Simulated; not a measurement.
# 1T-GeI2 monolayer in a perpendicular field, part 2 of 3

Wanted: the out-of-plane response of the 1T-GeI2 monolayer. A positive field points along +c.

Plane-wave DFT, PBE-D4, built-in PAW (the session's first sound run).

So far. Step 2 (Relaxing the slab): The lattice constant a goes from 4.330 to 4.208 Å.

## (3) Atoms held, field 0

A sawtooth potential applies the field, turning back in the middle of the vacuum. With the dipole correction the typed value is the field outside the slab. The induced dipole is small, so the SCF threshold is tight.

The cell differs from the one that the last finished run ended in (c 34.589 → 21.524 Å).

File input.yaml:

```yaml
crystal:
  lattice:
    - [4.2075022518, 0.0, 0.0]
    - [-2.1037511259, 3.6438038365, 0.0]
    - [0.0, 0.0, 21.5237197264]
  atoms:
    - { symbol: I, position: [0.6666666667, 0.3333333333, 0.4181433374] }
    - { symbol: Ge, position: [0.0, 0.0, 0.5] }
    - { symbol: I, position: [0.3333333333, 0.6666666667, 0.5818566626] }
kpoints:
  mp_grid: { grid: [12, 12, 1] }
  band_path:
    path: [[0, 0, 0], [0.5, 0, 0], [0.33333333, 0.33333333, 0], [0, 0, 0]]
    npoints: 16
hamiltonian:
  xc: pbe
  dispersion: d4
scf:
  occupations: { method: fermi_dirac, width: 0.05 }
  convergence: { dr2_threshold: 1.0e-10 }
efield:
  axis: 3
  dipole_correction: true
  ramp_position: 0.97
  ramp_width: 0.06
  amplitude: 0
output:
  dos: { projected: true, e_range: [-6, 5] }
  bader: true
  write_potential: true
  write_density: true
  volumetric_format: npy
  elf: true
```

Run with:

```
> dft run input.yaml --threads 4 --pin off --max-ram 6144MiB --backend cpu --events-out ev --progress --plain --runs-dir out
```

Numbers of over 12 decimals in the logs are rounded to 6 here.

What it wrote:

```text
[...]
Crystal: 3 atoms, lattice volume = 329.987 Å³
Basis set: ecut = 420 eV, 6365 PW (Γ)
Bands: 29, of which v1, the nominal top of the filled ones, is band 24 counted from 1 (23 counted from 0)
Symmetry: 6 space group operations
k-points: 19 of 144 (time reversal used)
[...]
SCF iter   1: F=—  HF=-19322.599343 eV  |F-HF|=—  |Δ(HF+E_count)|=         —  Δρ=6.79e-4  dr2=1.75e-3  ethr=1.77e-3  p=0.000 e·Å  D=3.63e-14 V/Å  ΔV_dip=-0.00 eV  dr2_dipole=8.32e-9  V_vac-E_F(+/−)=4.80/4.80 eV  ⟨swp⟩=9.5  Hψ=2943  notcnv=0
efield: sawtooth ramp at fractional position 0.9700 (set: `efield.ramp_position`, or a place that a band, a saddle search or an elastic batch's reference lends), width 0.0600; the density the first Hamiltonian is built on has a dipole p = 0.000 e·Å; the dipole correction subtracts the counter field D = 3.63e-14 V/Å, which shifts the + side's vacuum level by -0.00 eV against the − side's; the planar-averaged density in the ramp window peaks in size at 1.0e-6 e/Å³
[...]
SCF iter   2: F=—  HF=-19322.599631 eV  |F-HF|=—  |Δ(HF+E_count)|=   2.88e-4  Δρ=4.00e-4  dr2=7.54e-4  ethr=3.65e-6  p=-0.000 e·Å  D=-2.41e-5 V/Å  ΔV_dip=0.00 eV  dr2_dipole=1.14e-7  V_vac-E_F(+/−)=4.72/4.72 eV  ⟨swp⟩=2.9  Hψ=1237  notcnv=0  defer=15
[...]
SCF iter  10: F=-19322.599992 eV  HF=-19322.599992 eV  |F-HF|=9.46e-11  |Δ(HF+E_count)|=   6.76e-9  Δρ=1.33e-7  dr2=7.75e-11  ethr=1.00e-12  p=-0.000 e·Å  D=-1.18e-7 V/Å  ΔV_dip=0.00 eV  dr2_dipole=3.46e-12  V_vac-E_F(+/−)=4.64/4.64 eV  ⟨swp⟩=9.6  Hψ=2636  notcnv=0
SCF 1 converged in 10 iterations: F = -19322.599992 eV  dr2 = 7.75e-11
[...]
NSCF: frozen V_eff on 49 k-points
efield: sawtooth ramp at fractional position 0.9700 (kept from the solve that this one continues, or follows in the run), width 0.0600; the density the first Hamiltonian is built on has a dipole p = -0.000 e·Å; the dipole correction subtracts the counter field D = -1.18e-7 V/Å, which shifts the + side's vacuum level by +0.00 eV against the − side's; the planar-averaged density in the ramp window peaks in size at 2.0e-7 e/Å³
WARN: The output density's exchange-correlation potential varies sharply where the density is thin. Do not read a vacuum level from v_tot or v_xc, or from such a field of the output density. On a cell that repeats whose density bears no net charge and no dipole along the vacuum's axis use v_es (v_loc + v_h of the components); under efield.dipole_correction with no amplitude use v_es + v_field, which holds any externa [...]
SCF converged after 10 iterations
Free energy (F): -19322.599992 eV
[...]
Internal energy: -19322.599992 eV  (E = F + TS)
E sigma→0 (E₀):  -19322.599992 eV
Fermi energy:    -0.935838 eV
Dipole field:    D = 0.000002 V/Å  (p = 0.000003 e·Å, saw-weighted, corrected)
Work function:   Φ+ = 4.6386 eV   Φ− = 4.6386 eV
Levels:          The Fermi level and band energies are counted from a zero that moves with the ramp; work functions are not
[...]
--- Band table (eV; the first three rows and the last of 19) ---
  k-point 0: bands = [... 20 lower, -3.1601, -2.9184, -2.9184, -2.6277, 0.0770, 0.6490, 0.6490, 3.0975, ... 1 higher]
  k-point 1: bands = [... 20 lower, -3.3313, -3.1843, -2.8657, -2.2680, 0.3278, 0.6665, 0.7399, 3.2217, ... 1 higher]
  k-point 2: bands = [... 20 lower, -3.6327, -3.5949, -2.8692, -2.1041, 0.4600, 0.9594, 1.1663, 3.4297, ... 1 higher]
  k-point 18: bands = [... 20 lower, -5.2233, -3.5741, -3.5741, -2.4524, 1.4509, 1.4509, 1.9643, 5.0818, ... 1 higher]
--- Bader charges: 3 sites ---
  site symbol  charge [e]  shift [e]
     0      I     -0.3601     0.0000
     1     Ge      0.7201     0.0001
     2      I     -0.3601     0.0000
  estimated error of the sums over rays = 2.7e-4 e
```

Elapsed: 21 s, on 4 threads of Intel Xeon at 2.70GHz, shared host; peak memory 0.74 GiB.

In the SCF lines HF is the Harris–Foulkes energy and dr2 the Hartree energy of the density residual, in eV; the loop may stop once dr2 is under the threshold and the program's other checks hold. Hψ counts applications of the Hamiltonian.

This step gave:

```yaml
dipole_along_the_normal: 3.34e-6 e·Å
gap_along_the_path: 2.147 eV
smallest_direct_gap_along_the_path: 2.539 eV
ionisation_energy_upper_face: 5.773 eV
electron_affinity_upper_face: 3.626 eV
gap_the_smaller_of_path_and_mesh: 2.147 eV
```

Running mean over a fixed 2.5 Å (it still follows the layers) of the planar mean; the ramp of the sawtooth is left out. Electron's electrostatic potential energy less the Fermi level against z:

```
z (Å)  electron's electrostatic potential energy less the Fermi level (eV)
 2.99                                                                 4.64
 3.44                                                                 4.64
 3.89                                                                 4.64
 4.19                                                                 4.64
 4.63                                                                 4.64
 5.08                                                                 4.64
 5.53                                                                 4.63
 5.98                                                                 4.60
 6.28                                                                 4.55
 6.73                                                                 4.28
 7.17                                                                 3.47
 7.62                                                                 2.37
 8.07                                                                 1.26
 8.52                                                              0.00789
 8.82                                                               -0.748
 9.27                                                                -1.92
 9.72                                                                -2.78
10.16                                                                -3.12
10.61                                                                -3.23
10.91                                                                -3.23
11.36                                                                -3.12
11.81                                                                -2.78
12.26                                                                -1.92
12.71                                                               -0.748
13.00                                                              0.00790
13.45                                                                 1.26
13.90                                                                 2.37
14.35                                                                 3.47
14.80                                                                 4.28
15.25                                                                 4.55
15.54                                                                 4.60
15.99                                                                 4.63
16.44                                                                 4.64
16.89                                                                 4.64
17.34                                                                 4.64
17.64                                                                 4.64
18.09                                                                 4.64
18.53                                                                 4.64
```

The density of states has structure finer than the step of the table below, so its rows give means over 0.25 eV, whole bins alone (the curve runs from -6 to 2.99 eV). Peaks (eV: height): -3.710: 9.00, -2.830: 6.58, -2.580: 15.0, -2.330: 6.86, -1.510: 8.46, 2.330: 6.17, 2.570: 16.2.

Density of states against energy, zero at the Fermi level of the run, which the smearing sets inside the gap; means over each step:

```
energy (eV)  density of states (states/eV a cell)
      -5.25                                     0
      -5.00                                  1.47
      -4.75                                  2.70
      -4.50                                  1.70
      -4.25                                  1.92
      -4.00                                  2.73
      -3.75                                  4.47
      -3.50                                  3.14
      -3.25                                  2.06
      -3.00                                  1.92
      -2.75                                  5.10
      -2.50                                  6.45
      -2.25                                  4.87
      -2.00                                  2.62
      -1.75                                  1.44
      -1.50                                  3.35
      -1.25                                  2.31
      -1.00                                7.0e-4
      -0.75                                     0
      -0.50                                     0
      -0.25                                     0
       0.00                                     0
       0.25                                     0
       0.50                                     0
       0.75                                     0
       1.00                                0.0345
       1.25                                 0.381
       1.50                                  1.37
       1.75                                  3.51
       2.00                                  4.37
       2.25                                  5.18
       2.50                                  6.71
       2.75                                  2.22
```

Projected DOS per atom over height of the atomic layer and energy from the Fermi level. Layers: I Ge I from below.

Ten even steps from '_' (0.00 states/eV) to '@' (3.40 states/eV), each cell a mean:
```
..==..
::@@::
..%%..
__==__
______
______
______
______
______
______
::..::
::..::
++__++
%%__%%
--..--
::..::
==::==
::..::
::..::
......
______
______
```
Columns: height of the atomic layer (Å) from 9 to 12.5; rows upwards: energy from the Fermi level (eV) from -5.96 to 2.95.

Electronic bands along the path, in eV, zero at the Fermi level of the run, which the smearing sets inside the gap:

```
  point  band 21  band 22  band 23  band 24  band 25  band 26  band 27  band 28
      Γ    -2.22    -1.98    -1.98    -1.69     1.01     1.58     1.58     4.03
halfway    -3.00    -2.63    -2.01    -1.40     1.58     2.13     2.50     4.44
      M    -3.45    -2.63    -2.22    -2.13     1.75     2.40     2.56     3.91
halfway    -3.83    -2.61    -2.59    -1.63     2.21     2.43     2.58     4.57
      K    -4.29    -2.64    -2.64    -1.52     2.39     2.39     2.90     6.02
halfway    -3.04    -2.62    -2.33    -1.23     1.80     2.28     2.47     4.69
      Γ    -2.22    -1.98    -1.98    -1.69     1.01     1.58     1.58     4.03
```

ELF in the ca plane at fractional y = 0.000, with atoms of Ge within 0.2 Å of it. It is the smooth field of the valence electrons, not physical close to the nuclei.

Ten even steps from '0' (0.00) to '9' (0.76), each cell a mean:
```
00000000000000000000135300353100000000000000
00000000000000000111234544553211100000000000
00000000000000012456544455444565421000000000
00000000000000125789875322347898753100000000
00000000000000247999997311379999974200000000
00000000000000247999997311379999974200000000
00000000000000136899986311268999863100000000
00000000000000013678764344345787642000000000
00000000000000001233334555543333210000000000
00000000000000000000135422453100000000000000
00000000000000000000135311253100000000000000
```
Columns run along c (16.0 Å, from fractional 0.09 to 0.83 of the cell), rows up along a (4.2 Å). Atoms in or near the plane, at fractional coordinates: Ge at (0.50, 0.00).

Valence density in the ca plane at fractional y = 0.000, with atoms of Ge within 0.2 Å of it. It is the smooth field of the valence electrons, not physical close to the nuclei.

Values in e/Å³, 6 rows by 16 columns, each cell a mean:
```
 0  0  0  0  0  0  0  0  3  6  0  0  0  0  0  0
 0  0  0  0  0  0  0  0  0  0  0  0  0  0  0  0
 0  0  0  0  0  0  0  0  0  0  0  0  0  0  0  0
 0  0  0  0  0  0  0  0  0  0  0  0  0  0  0  0
 0  0  0  0  0  0  0  0  0  0  0  0  0  0  0  0
 0  0  0  0  0  0  0  0  5 11  0  0  0  0  0  0
```
Columns run along c (16.0 Å, from fractional 0.09 to 0.83 of the cell), rows up along a (4.2 Å). Atoms in or near the plane, at fractional coordinates: Ge at (0.50, 0.00).

Electrostatic potential energy in the ca plane at fractional y = 0.000, with atoms of Ge within 0.2 Å of it. With pseudopotentials it is smooth inside the atoms' cores, unlike the true potential.

Ten even steps from '0' (-23 eV) to '9' (4 eV), each cell a mean:
```
99999999999999999999973000037999999999999999
99999999999999999999986100168999999999999999
99999999999999999999888655688899999999999999
99999999999999999988888888888888999999999999
99999999999999999987778999987778999999999999
99999999999999999987678999987678999999999999
99999999999999999987788888888778999999999999
99999999999999999998888877888889999999999999
99999999999999999999987422478999999999999999
99999999999999999999984000048999999999999999
99999999999999999999972000027999999999999999
```
Columns run along c (16.0 Å, from fractional 0.09 to 0.83 of the cell; values clipped at the 3rd and 97th percentile), rows up along a (4.2 Å). Atoms in or near the plane, at fractional coordinates: Ge at (0.50, 0.00).

The gap is 2.15 eV, with the valence edge 5.77 eV and the conduction edge 3.63 eV under the upper vacuum level. Spin-orbit coupling, left out in this run, matters for the bands of elements this heavy.

## (4) Single point, field 0.1 V/Å

input.yaml: that of step 3 with these lines changed.

```diff
@@ -25,6 +25,4 @@
   ramp_width: 0.06
-  amplitude: 0
+  amplitude: 0.1
 output:
-  dos: { projected: true, e_range: [-6, 5] }
-  bader: true
   write_potential: true
@@ -32,2 +30 @@
   volumetric_format: npy
-  elf: true
```

What it wrote:

```text
[...]
Crystal: 3 atoms, lattice volume = 329.987 Å³
Basis set: ecut = 420 eV, 6365 PW (Γ)
Bands: 29, of which v1, the nominal top of the filled ones, is band 24 counted from 1 (23 counted from 0)
Symmetry: 6 space group operations
k-points: 19 of 144 (time reversal used)
[...]
k-point 0: bands = [... 20 lower, -3.1610, -2.9185, -2.9185, -2.6279, 0.0765, 0.6486, 0.6486, 2.9372, ... 1 higher]
  k-point 1: bands = [... 20 lower, -3.3319, -3.1845, -2.8660, -2.2684, 0.3272, 0.6659, 0.7394, 3.0333, ... 1 higher]
  k-point 2: bands = [... 20 lower, -3.6333, -3.5950, -2.8696, -2.1045, 0.4593, 0.9590, 1.1657, 3.2510, ... 1 higher]
  k-point 18: bands = [... 20 lower, -5.2238, -3.5810, -3.5681, -2.4529, 1.4498, 1.4510, 1.9638, 5.0744, ... 1 higher]
[key lines of the parts left out:]
SCF converged after 11 iterations
Free energy (F): -19322.602406 eV
Fermi energy:    -0.936313 eV
Dipole field:    D = 0.026483 V/Å  (p = 0.048294 e·Å, saw-weighted, corrected)
```

It took 15 s on 4 threads; peak memory 0.67 GiB; 54 s of CPU time.

The dipole is 0.0483 e·Å, and the gap 2.147 eV.

## (5) Atoms held, field -0.1 V/Å

input.yaml: that of step 4 with these lines changed.

```diff
@@ -25,3 +25,3 @@
   ramp_width: 0.06
-  amplitude: 0.1
+  amplitude: -0.1
 output:
```

What it wrote:

```text
[...]
Crystal: 3 atoms, lattice volume = 329.987 Å³
Basis set: ecut = 420 eV, 6365 PW (Γ)
Bands: 29, of which v1, the nominal top of the filled ones, is band 24 counted from 1 (23 counted from 0)
Symmetry: 6 space group operations
k-points: 19 of 144 (time reversal used)
[...]
k-point 0: bands = [... 20 lower, -3.1610, -2.9185, -2.9185, -2.6279, 0.0765, 0.6486, 0.6486, 2.9372, ... 1 higher]
  k-point 1: bands = [... 20 lower, -3.3319, -3.1845, -2.8660, -2.2684, 0.3272, 0.6659, 0.7394, 3.0333, ... 1 higher]
  k-point 2: bands = [... 20 lower, -3.6333, -3.5950, -2.8696, -2.1045, 0.4593, 0.9590, 1.1657, 3.2510, ... 1 higher]
  k-point 18: bands = [... 20 lower, -5.2238, -3.5810, -3.5681, -2.4529, 1.4498, 1.4510, 1.9638, 5.0744, ... 1 higher]
[key lines of the parts left out:]
SCF converged after 11 iterations
Free energy (F): -19322.602406 eV
Fermi energy:    -0.936313 eV
Dipole field:    D = -0.026483 V/Å  (p = -0.048294 e·Å, saw-weighted, corrected)
```

The job ended after 14 s (4 threads; peak memory 0.68 GiB).

The dipole is -0.0483 e·Å, and the gap 2.147 eV.

## (6) Atoms held, field 0.5 V/Å

input.yaml: that of step 5 with these lines changed.

```diff
@@ -25,3 +25,3 @@
   ramp_width: 0.06
-  amplitude: -0.1
+  amplitude: 0.5
 output:
```

What it wrote:

```text
[...]
Crystal: 3 atoms, lattice volume = 329.987 Å³
Basis set: ecut = 420 eV, 6365 PW (Γ)
Bands: 29, of which v1, the nominal top of the filled ones, is band 24 counted from 1 (23 counted from 0)
Symmetry: 6 space group operations
k-points: 19 of 144 (time reversal used)
[...]
k-point 0: bands = [... 20 lower, -3.1822, -2.9207, -2.9207, -2.6341, 0.0628, 0.6375, 0.6375, 1.6921, ... 1 higher]
  k-point 1: bands = [... 20 lower, -3.3487, -3.1910, -2.8727, -2.2775, 0.3127, 0.6517, 0.7283, 1.7775, ... 1 higher]
  k-point 2: bands = [... 20 lower, -3.6480, -3.5978, -2.8783, -2.1144, 0.4409, 0.9479, 1.1493, 2.0179, ... 1 higher]
  k-point 18: bands = [... 20 lower, -5.2360, -3.6170, -3.5525, -2.4638, 1.4335, 1.4394, 1.9513, 4.8697, ... 1 higher]
[key lines of the parts left out:]
SCF converged after 11 iterations
Free energy (F): -19322.660392 eV
Fermi energy:    -0.948147 eV
Dipole field:    D = 0.132559 V/Å  (p = 0.241737 e·Å, saw-weighted, corrected)
```

The job ended after 18 s (4 threads; peak memory 0.67 GiB).

The dipole is 0.242 e·Å, and the gap 2.144 eV.

## (7) Single point, field -0.3 V/Å

input.yaml: that of step 6 with these lines changed.

```diff
@@ -25,4 +25,6 @@
   ramp_width: 0.06
-  amplitude: 0.5
+  amplitude: -0.3
 output:
+  dos: { projected: true, e_range: [-6, 5] }
+  bader: true
   write_potential: true
@@ -30 +32,2 @@
   volumetric_format: npy
+  elf: true
```

What it wrote:

```text
[...]
Crystal: 3 atoms, lattice volume = 329.987 Å³
Basis set: ecut = 420 eV, 6365 PW (Γ)
Bands: 29, of which v1, the nominal top of the filled ones, is band 24 counted from 1 (23 counted from 0)
Symmetry: 6 space group operations
k-points: 19 of 144 (time reversal used)
[...]
k-point 2: bands = [... 20 lower, -3.6382, -3.5958, -2.8725, -2.1077, 0.4534, 0.9553, 1.1606, 2.6449, ... 1 higher]
  k-point 18: bands = [... 20 lower, -5.2278, -3.5973, -3.5585, -2.4565, 1.4440, 1.4476, 1.9597, 5.0127, ... 1 higher]
--- Bader charges: 3 sites ---
  site symbol  charge [e]  shift [e]
     0      I     -0.3411     0.0000
     1     Ge      0.7199     0.0001
     2      I     -0.3788     0.0000
  estimated error of the sums over rays = 2.7e-4 e
[key lines of the parts left out:]
SCF converged after 11 iterations
Free energy (F): -19322.621728 eV
Fermi energy:    -0.940180 eV
Dipole field:    D = -0.079478 V/Å  (p = -0.144938 e·Å, saw-weighted, corrected)
```

Run time: 24 s. Hardware: 4 threads; peak memory 0.71 GiB.

The dipole is -0.145 e·Å, and the gap 2.146 eV.

(Continued in part 3 of 3.)

[Logs are printed without paths, hosts, clocks, repeated set-up lines and the standing remarks that a program may print on its own settings, such as how far it seeks lower states.]

[Hosts, paths, dates, database ids (printed as entryN), source tags and the programs' standing remarks are cut or masked in the printed files.]

[Maps of the electrostatic potential energy from the program leave out the sawtooth potential of an applied field or a dipole correction, so their vacuum need not be flat; planar profiles and work functions include it.]
